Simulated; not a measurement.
# Ionisation potential and electron affinity of Ge4H (hydrogen-terminated (111) film, 8 layers)

Wanted: ionisation potential and electron affinity of Ge4H (hydrogen-terminated (111) film, 8 layers) from density functionals and G0W0.

Method: density functionals and G0W0, plane waves, PAW, Coulomb interaction cut off across the vacuum.

Most raw output is cut from this account.

## Step 1: Set-up

The cell holds 10 atoms: 8 Ge and 2 H. Its edges and angles: a = 4.001 Å, b = 4.001 Å, c = 50.500 Å, α = 90.0°, β = 90.0°, γ = 120.0°. It derives from Ge. Vacuum lies along c.

The structure was relaxed with PBEsol (ions only). The runs that relaxed it are not among those shown. The Coulomb interaction is cut off across the vacuum.

## Step 2: PBEsol, 6×6×1 mesh

The cheap functional maps the bands first; the places of the edges decide which points the dearer methods must see.

This step: DFT, PBEsol, plane waves, PAW; PAW set soft_1.

Input file input.yaml:

```yaml
crystal:
  lattice:
    - [4.000810168, 0.0, 0.0]
    - [-2.000405084, 3.4648032412, 0.0]
    - [0.0, 0.0, 50.5]
  atoms:
    - { symbol: Ge, position: [0.3333333333, 0.6666666667, 0.3956564849] }
    - { symbol: Ge, position: [0.0, 0.0, 0.4111404981] }
    - { symbol: Ge, position: [0.0, 0.0, 0.4595415556] }
    - { symbol: Ge, position: [0.6666666667, 0.3333333333, 0.4757361296] }
    - { symbol: Ge, position: [0.6666666667, 0.3333333333, 0.5242638704] }
    - { symbol: Ge, position: [0.3333333333, 0.6666666667, 0.5404584444] }
    - { symbol: Ge, position: [0.3333333333, 0.6666666667, 0.5888595019] }
    - { symbol: Ge, position: [0.0, 0.0, 0.6043435151] }
    - { symbol: H, position: [0.3333333333, 0.6666666667, 0.36490774] }
    - { symbol: H, position: [0.0, 0.0, 0.63509226] }
  periodic: [true, true, false]
kpoints:
  mp_grid: { grid: [6, 6, 1] }
  band_path:
    path:
      - [0, 0, 0]
      - [0.5, 0, 0]
      - [0.3333333333333, 0.3333333333333, 0]
      - [0, 0, 0]
    npoints: 10
hamiltonian:
  xc: pbesol
  pseudopotentials: { kind: paw, paw: { folder: soft_1 }, xc_functional: pbe }
scf:
  occupations: { method: fermi_dirac, width: 0.02 }
  n_extra_bands: 7
output:
  eigenvalues: true
  forces: true
  stress: true
  write_density: true
  write_potential: true
  elf: true
  volumetric_format: npy
```

Run with:

```bash
> dft run input.yaml --threads 3 --pin off --max-ram 92160MiB --backend cuda --events-out ev --progress --plain --runs-dir out --devices 1 --max-vram 13GiB
```

Elapsed: 10 s, on 1 × NVIDIA H100 80GB HBM3 (shared by 6 runs) with 3 threads of AMD EPYC 7R13 (Zen 3), shared host; peak memory 1.2 GiB; 12 s of CPU time.

This step gave:

```
filled bands                    : 57
gap                             : 0.3678 eV
valence top at                  : Γ
conduction bottom at            : Γ
least direct gap                : 0.3678 eV
cell height                     : 50.5 Å
thickness between outer atoms   : 13.64 Å
ionisation potential (top face) : 4.324 eV
electron affinity (top face)    : 3.956 eV
```

The gap is direct, at Γ.

Planar mean of the electrostatic potential energy against height above the sheet's middle:

```csv
height above the sheet's middle (Å),planar mean of the electrostatic potential energy (eV)
-10,-4.0e-4
-9,-0.00396
-8,-0.0809
-7,-1.74
-6,-4.74
-5,-12.0
-4,-6.95
-3,-3.01
-2,-10.6
-1,-8.60
0,-2.20
1,-8.60
2,-10.6
3,-3.01
4,-6.95
5,-12.0
6,-4.74
7,-1.74
8,-0.0809
9,-0.00396
10,-4.0e-4
```

## Step 3: HSE06, 6×6×1 mesh

The screened hybrid is the usual rung above semilocal functionals: a quarter of exact exchange, cut off beyond a few ångström.

This step: DFT, HSE06, plane waves, PAW; PAW set soft_1.

Changes to input.yaml since step 2:

```diff
@@ -20,13 +20,9 @@
   band_path:
-    path:
-      - [0, 0, 0]
-      - [0.5, 0, 0]
-      - [0.3333333333333, 0.3333333333333, 0]
-      - [0, 0, 0]
-    npoints: 10
+    path: [[0.0, 0.0, 0.0], [0.5, 0.0, 0.0], [0.3333333333, 0.3333333333, 0.0]]
+    npoints: 1
 hamiltonian:
-  xc: pbesol
-  pseudopotentials: { kind: paw, paw: { folder: soft_1 }, xc_functional: pbe }
+  xc: hse06
+  pseudopotentials: { kind: paw, paw: { folder: soft_1 } }
 scf:
-  occupations: { method: fermi_dirac, width: 0.02 }
+  occupations: { method: fixed }
   n_extra_bands: 7
@@ -34,4 +30,2 @@
   eigenvalues: true
-  forces: true
-  stress: true
   write_density: true
```

Wall time 56 s (1 × NVIDIA H100 80GB HBM3 (shared by 6 runs) with 3 threads); peak memory 2.2 GiB; 92 s of CPU time.

Numbers from this step:

- gap: 1.072 eV
- valence top at: Γ
- conduction bottom at: Γ
- least direct gap: 1.072 eV
- cell height: 50.5 Å
- thickness between outer atoms: 13.64 Å
- ionisation potential (top face): 4.675 eV
- electron affinity (top face): 3.603 eV
- exact-exchange fraction: 0.25

The gap stands +0.70 eV against PBEsol.

## Step 4: G0W0@PBEsol, 474 bands, 6×6×1 mesh

Now the one-shot GW correction: screening in the RPA, then the self-energy of the levels asked for. This step takes PAW set soft_1 files.

This step: G0W0 on PBEsol, plane waves, PAW; PAW set soft_1.

Changes to input.yaml since step 3:

```diff
@@ -19,16 +19,12 @@
   mp_grid: { grid: [6, 6, 1] }
-  band_path:
-    path: [[0.0, 0.0, 0.0], [0.5, 0.0, 0.0], [0.3333333333, 0.3333333333, 0.0]]
-    npoints: 1
 hamiltonian:
-  xc: hse06
-  pseudopotentials: { kind: paw, paw: { folder: soft_1 } }
+  xc: pbesol
+  pseudopotentials: { kind: paw, paw: { folder: soft_1 }, xc_functional: pbe }
 scf:
   occupations: { method: fixed }
-  n_extra_bands: 7
-output:
-  eigenvalues: true
-  write_density: true
-  write_potential: true
-  elf: true
-  volumetric_format: npy
+gw:
+  n_empty_bands: 417
+  ecut_chi: 41
+  qp_bands: [v3, c3]
+  qp_kpoints: band_edges
+  screening: { model: contour_deformation }
```

Run time: 47 s. Hardware: 1 × NVIDIA H100 80GB HBM3 (shared by 6 runs) with 3 threads; peak memory 2.3 GiB; 60 s of CPU time.

This step gave:

```
bands summed                                 : 474
plane waves in the screening matrix          : 401
G0W0 gap on the mesh                         : 0.8718 eV
k of the valence top                         : 0, 0, 0
k of the conduction bottom                   : 0, 0, 0
starting gap on the mesh                     : 0.3678 eV
least direct G0W0 gap on the computed points : 0.8718 eV
```

The gap on the mesh goes from 0.37 eV to 0.87 eV, a correction of +0.50 eV. Between the two edge states, bare exchange in place of the xc potential would open the gap by 4.70 eV, and correlation takes back 4.20 eV.

## Step 5: G0W0@PBEsol, 1089 bands, 6×6×1 mesh

Another rung: the empty bands reach about as high as the screening cutoff, so the two stay in balance.

Changes to input.yaml since step 4:

```diff
@@ -24,5 +24,6 @@
   occupations: { method: fixed }
+  convergence: { dr2_threshold: 1.0e-10 }
 gw:
-  n_empty_bands: 417
-  ecut_chi: 41
+  n_empty_bands: 1032
+  ecut_chi: 75.0
   qp_bands: [v3, c3]
```

It took 87 s on 1 × NVIDIA H100 80GB HBM3 (shared by 6 runs) with 3 threads; peak memory 4.6 GiB; 2.6 min of CPU time.

Numbers from this step:

| Quantity | Value |
| --- | --- |
| bands summed | 1089 |
| plane waves in the screening matrix | 1013 |
| G0W0 gap on the mesh | 0.9692 eV |
| k of the valence top | 0, 0, 0 |
| k of the conduction bottom | 0, 0, 0 |
| starting gap on the mesh | 0.3678 eV |
| least direct G0W0 gap on the computed points | 0.9692 eV |

Against the run with 6×6×1 mesh, 417 empty bands, screening to 41 eV, PAW set soft_1 files, the gap moves by +0.10 eV.

## Step 6: Edges on one scale

Energies in eV below the vacuum level of the top face. Times are wall times on 1 × NVIDIA H100 80GB HBM3 (shared by 6 runs) with 3 threads of AMD EPYC 7R13 (Zen 3), shared host, good to a factor of about two.

```csv
level,mesh,ionisation potential,electron affinity,difference,time
PBEsol,6×6×1,4.32,3.96,0.37,10 s
HSE06,6×6×1,4.67,3.60,1.07,56 s
"G0W0@PBEsol, 474 bands",6×6×1,4.21,3.34,0.87,47 s
"G0W0@PBEsol, 1089 bands",6×6×1,4.55,3.58,0.97,87 s
```

## Step 7: Outcome

| Property | Result |
| --- | --- |
| PBEsol | IP 4.32 eV, EA 3.96 eV |
| HSE06 | IP 4.67 eV, EA 3.60 eV |
| G0W0@PBEsol, 1089 bands (short of the band limit) | IP 4.55 eV, EA 3.58 eV |
| estimated G0W0 limit | IP 4.81 eV, EA 3.76 eV |
| known limits | not at the basis limit; coarse mesh for a sheet; no spin-orbit coupling |

From 474 to 1089 bands the ionisation potential grows by +0.34 eV while the gap changes by +0.10 eV. A line in one over the bands estimates limits of 4.81 eV and 3.76 eV. Against PBEsol, G0W0 at that limit moves the valence edge by −0.48 eV and the conduction edge by +0.19 eV. Absolute G0W0 levels, the valence edge above all, usually converge more slowly with bands than the gap, and all values hold for this one mesh. In a film the band edges may be surface states, so its gap need not approach the bulk's. At these cutoffs the gaps of films stand short of the band limit, often by tenths of an eV, while the trend with thickness is less touched. The mesh in the plane is coarse for a sheet; gap and any exciton binding can still move on denser ones. The many-body steps are scalar-relativistic: spin-orbit coupling is not in them. The program marks a band-edge row as in doubt, so the gap is less sure than its digits.

[Paths, hosts, dates, memory and timing lines, banners, echoed tables and standing remarks are left out of the program output.]

[Logs are printed without paths, hosts, clocks, repeated set-up lines and the standing remarks that a program may print on its own settings, such as how far it seeks lower states.]

[Runs of the session that timed out or met a known fault of the program may be left out.]

[Cells called generated may have been cut or substituted from an entry of the Crystallography Open Database or the Materials Project.]

[Hosts, paths, dates, database ids (printed as entryN), source tags and the programs' standing remarks are cut or masked in the printed files.]
